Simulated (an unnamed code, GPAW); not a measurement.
# Cutoff, mesh and smearing for 1T-CrTe2 monolayer, part 3 of 3

How do cutoff, mesh, smearing and the dipole layer change the work function of 1T-CrTe2 monolayer?

GPAW 26.7.0 and the unnamed code; unnamed-code plane waves; layer without images along its normal, relaxation of atoms and in-plane cell (the session's first sound run).

So far, upper work function (eV): 5.16 in steps 3, 6 and 9.

## 10. Scheme Marzari-Vanderbilt, smearing 0.2

Level of this step: GPAW, PAW setups; slab in vacuum (GPAW).

Smearing changes the occupations near the Fermi level, and with them the level itself. Smearing helps the SCF of a metal converge, but it blurs occupations at band edges near the Fermi level.

Input file run.py:

```python
import json
import numpy as np
from ase import Atoms
from gpaw import GPAW, PW

slab = Atoms(
    ['Te', 'Cr', 'Te'],
    positions=[
        [1.84820, 1.06706, 8.00000],
        [-0.00000, -0.00000, 9.66107],
        [-0.00000, 2.13412, 11.32214]],
    cell=[[3.69641, 0.0, -0.0], [-1.8482, 3.20118, 0.0], [-0.0, 0.0, 19.3221]],
    pbc=[True, True, False],
    magmoms=[0.0, 3.0, 0.0])

slab.calc = GPAW(mode=PW(400), xc='PBE', kpts={'size': (9, 9, 1), 'gamma': True},
                 occupations={'name': 'marzari-vanderbilt', 'width': 0.2}, nbands='140%',
                 convergence={'density': 1e-05}, maxiter=200,
                 poissonsolver={'dipolelayer': 'xy'},
                 symmetry={'tolerance': 1e-3}, txt='slab.txt')
result = {}
energy = slab.get_potential_energy()
fermi = slab.calc.get_fermi_level()
v = slab.calc.get_electrostatic_potential().mean((0, 1)) - fermi
n = slab.calc.get_pseudo_density().mean((0, 1))
L = slab.cell[2, 2]
z = np.arange(len(v)) * L / len(v)
low, high = slab.positions[:, 2].min(), slab.positions[:, 2].max()
below, above = np.interp([low - 5.8, high + 5.8], z, v)
slopes = [np.interp(x, z, np.gradient(v, z)) for x in (low - 5.8, high + 5.8)]
eps = np.array([[slab.calc.get_eigenvalues(k, s) for k in range(len(slab.calc.get_ibz_k_points()))]
                for s in range(slab.calc.get_number_of_spins())]) - fermi
top, bottom = eps[eps < 0].max(), eps[eps > 0].min()
dipole = slab.get_dipole_moment()[2]
print(f'energy {energy:.4f} eV, Fermi level {fermi:.4f} eV, dipole {dipole:.5f} e A')
print(f'potential 5.8 A off the faces, from the Fermi level: lower {below:.4f} eV, upper {above:.4f} eV')
print(f'slope of the potential there: lower {slopes[0]:.5f}, upper {slopes[1]:.5f} eV/A')
print(f'nearest levels on the mesh: {top:.4f} and {bottom:.4f} eV')
print('magnetic moment', round(slab.get_magnetic_moment(), 3))
result.update(energy=energy, fermi=fermi, dipole=dipole, below=below, above=above, slopes=slopes, edges=[top, bottom],
              z=z.tolist(), v=v.tolist(), n=n.tolist(), positions=slab.positions.tolist(),
              forces=slab.get_forces(apply_constraint=False).tolist(), moments=slab.get_magnetic_moments().tolist())
json.dump(result, open('result.json', 'w'))
```

Launch:

```console
> OMP_NUM_THREADS=1 OPENBLAS_NUM_THREADS=1 python run.py
```

The log of the run:

```text
energy -16.3133 eV, Fermi level -1.2802 eV, dipole 0.00003 e A
potential 5.8 A off the faces, from the Fermi level: lower 5.1629 eV, upper 5.1562 eV
slope of the potential there: lower 0.00005, upper -0.00005 eV/A
nearest levels on the mesh: -0.0328 and 0.0116 eV
magnetic moment 2.513
```

Numbers from this step:

- dipole along the normal: 2.78e-5 e·Å
- levels nearest the Fermi level on the mesh: -0.03277, 0.01155 eV from the Fermi level
- upper work function: 5.156 eV
- lower work function: 5.163 eV
- site moments: -0.1302, 2.625, -0.1302 μB
- sum of the site moments: 2.364 μB

The upper face's work function is 5.156 eV, against 5.157 eV in the first plane-wave PBE run at this geometry.

## 11. All levels side by side

Results by setting:

```
no.                                      run  upper work function (eV)  lower work function (eV)
  1                                       pw                     5.157                     5.164
  2                               cutoff 700                     5.159                     5.165
  3                             k mesh 14×14                     5.163                     5.170
  4  scheme Marzari-Vanderbilt, smearing 0.2                     5.156                     5.163
```

## 12. Without the dipole layer

The dipole layer is taken out and the cell repeats along the normal.

run.py: that of step 10 with these lines changed.

```diff
@@ -12,3 +12,3 @@
     cell=[[3.69641, 0.0, -0.0], [-1.8482, 3.20118, 0.0], [-0.0, 0.0, 19.3221]],
-    pbc=[True, True, False],
+    pbc=[True, True, True],
     magmoms=[0.0, 3.0, 0.0])
@@ -16,5 +16,4 @@
 slab.calc = GPAW(mode=PW(400), xc='PBE', kpts={'size': (9, 9, 1), 'gamma': True},
-                 occupations={'name': 'marzari-vanderbilt', 'width': 0.2}, nbands='140%',
+                 occupations={'name': 'fermi-dirac', 'width': 0.05}, nbands='140%',
                  convergence={'density': 1e-05}, maxiter=200,
-                 poissonsolver={'dipolelayer': 'xy'},
                  symmetry={'tolerance': 1e-3}, txt='slab.txt')
```

The log of the run:

```text
energy -16.3160 eV, Fermi level -1.2801 eV, dipole 0.00003 e A
potential 5.8 A off the faces, from the Fermi level: lower 5.1611 eV, upper 5.1596 eV
slope of the potential there: lower 0.00040, upper 0.00030 eV/A
nearest levels on the mesh: -0.0381 and 0.0076 eV
magnetic moment 2.503
```

The run finished with changed settings (dipole = false and pbc_z = true); it serves as a test.

The two runs compared:

```
                    quantity  this run  sound run  difference
    upper work function (eV)    5.1596     5.1570     0.00259
    lower work function (eV)    5.1611     5.1637    -0.00259
sum of the site moments (μB)    2.3548     2.3548     -3.2e-7
```

## 13. Side by side

Results are gathered.

This step: comparison of work functions, dipole (GPAW 26.7.0).

Ladder, by row:

```
   step  code  work function, upper (eV)  work function, lower (eV)  dipole (e Å)
     pw  GPAW                      5.157                      5.164       2.77e-5
ecut200  GPAW                      5.161                      5.167       2.76e-5
ecut300  GPAW                      5.149                      5.156       2.78e-5
ecut700  GPAW                      5.159                      5.165       2.77e-5
     k3  GPAW                       4.93                      4.937       2.75e-5
     k5  GPAW                      5.095                      5.102       2.87e-5
    k14  GPAW                      5.163                       5.17       2.79e-5
  smear  GPAW                      5.156                      5.163       2.78e-5
  nodip  GPAW                       5.16                      5.161       2.77e-5
```

## 14. A changed run

One more run, with changed settings.

This step: GPAW, PAW setups; slab in vacuum (GPAW 26.7.0).

run.py: that of step 12 with these lines changed.

```diff
@@ -12,8 +12,9 @@
     cell=[[3.69641, 0.0, -0.0], [-1.8482, 3.20118, 0.0], [-0.0, 0.0, 19.3221]],
-    pbc=[True, True, True],
+    pbc=[True, True, False],
     magmoms=[0.0, 3.0, 0.0])
 
-slab.calc = GPAW(mode=PW(400), xc='PBE', kpts={'size': (9, 9, 1), 'gamma': True},
+slab.calc = GPAW(mode=PW(140), xc='PBE', kpts={'size': (9, 9, 1), 'gamma': True},
                  occupations={'name': 'fermi-dirac', 'width': 0.05}, nbands='140%',
-                 convergence={'density': 1e-05}, maxiter=200,
+                 convergence={'density': 1e-05}, maxiter=50,
+                 poissonsolver={'dipolelayer': 'xy'},
                  symmetry={'tolerance': 1e-3}, txt='slab.txt')
```

The log of the run:

```text
energy -8.3139 eV, Fermi level -1.3033 eV, dipole 0.00003 e A
potential 5.8 A off the faces, from the Fermi level: lower 5.2586 eV, upper 5.2518 eV
slope of the potential there: lower -0.00888, upper 0.00888 eV/A
nearest levels on the mesh: -0.0120 and 0.0703 eV
magnetic moment 2.493
```

The run finished. A setting was moved off its sound value on purpose, so it serves as a test and not as the result.

The fault put into the input: a cutoff far too low (ecut = 140).

The two runs compared:

```
                    quantity  this run  sound run  difference
    upper work function (eV)    5.2518     5.1570      0.0948
    lower work function (eV)    5.2586     5.1637      0.0949
sum of the site moments (μB)    2.3717     2.3548      0.0169
```

One result that differs is the upper work function, 5.25 eV against 5.16 eV.

## 15. Outcome

| Quantity | Value |
| --- | --- |
| work function, upper and lower face | 5.157 and 5.164 eV |
| dipole along the normal | 2.8e-5 e Å, near the numerical noise |

In words: With plane waves and PBE the work function is 5.16 eV on the upper face and 5.16 eV on the lower. The other smearing (Marzari-Vanderbilt of 0.2 eV in place of Fermi-Dirac of 0.05) moves the two faces by -8.2e-4 and -8.2e-4 eV on the same mesh; a mesh is converged only for its smearing. Over the sound runs of the table the upper face's work function spans 5.156 (smear) to 5.163 eV (k14). One magnetic start was tried; another order may lie lower. The layer's cell and atoms come from the relaxation; spin-orbit coupling and temperature are left out.

[Logs are printed without paths, hosts, clocks, repeated set-up lines and the standing remarks that a program may print on its own settings, such as how far it seeks lower states.]

[Hosts, paths, dates, database ids (printed as entryN), source tags and the programs' standing remarks are cut or masked in the printed files.]
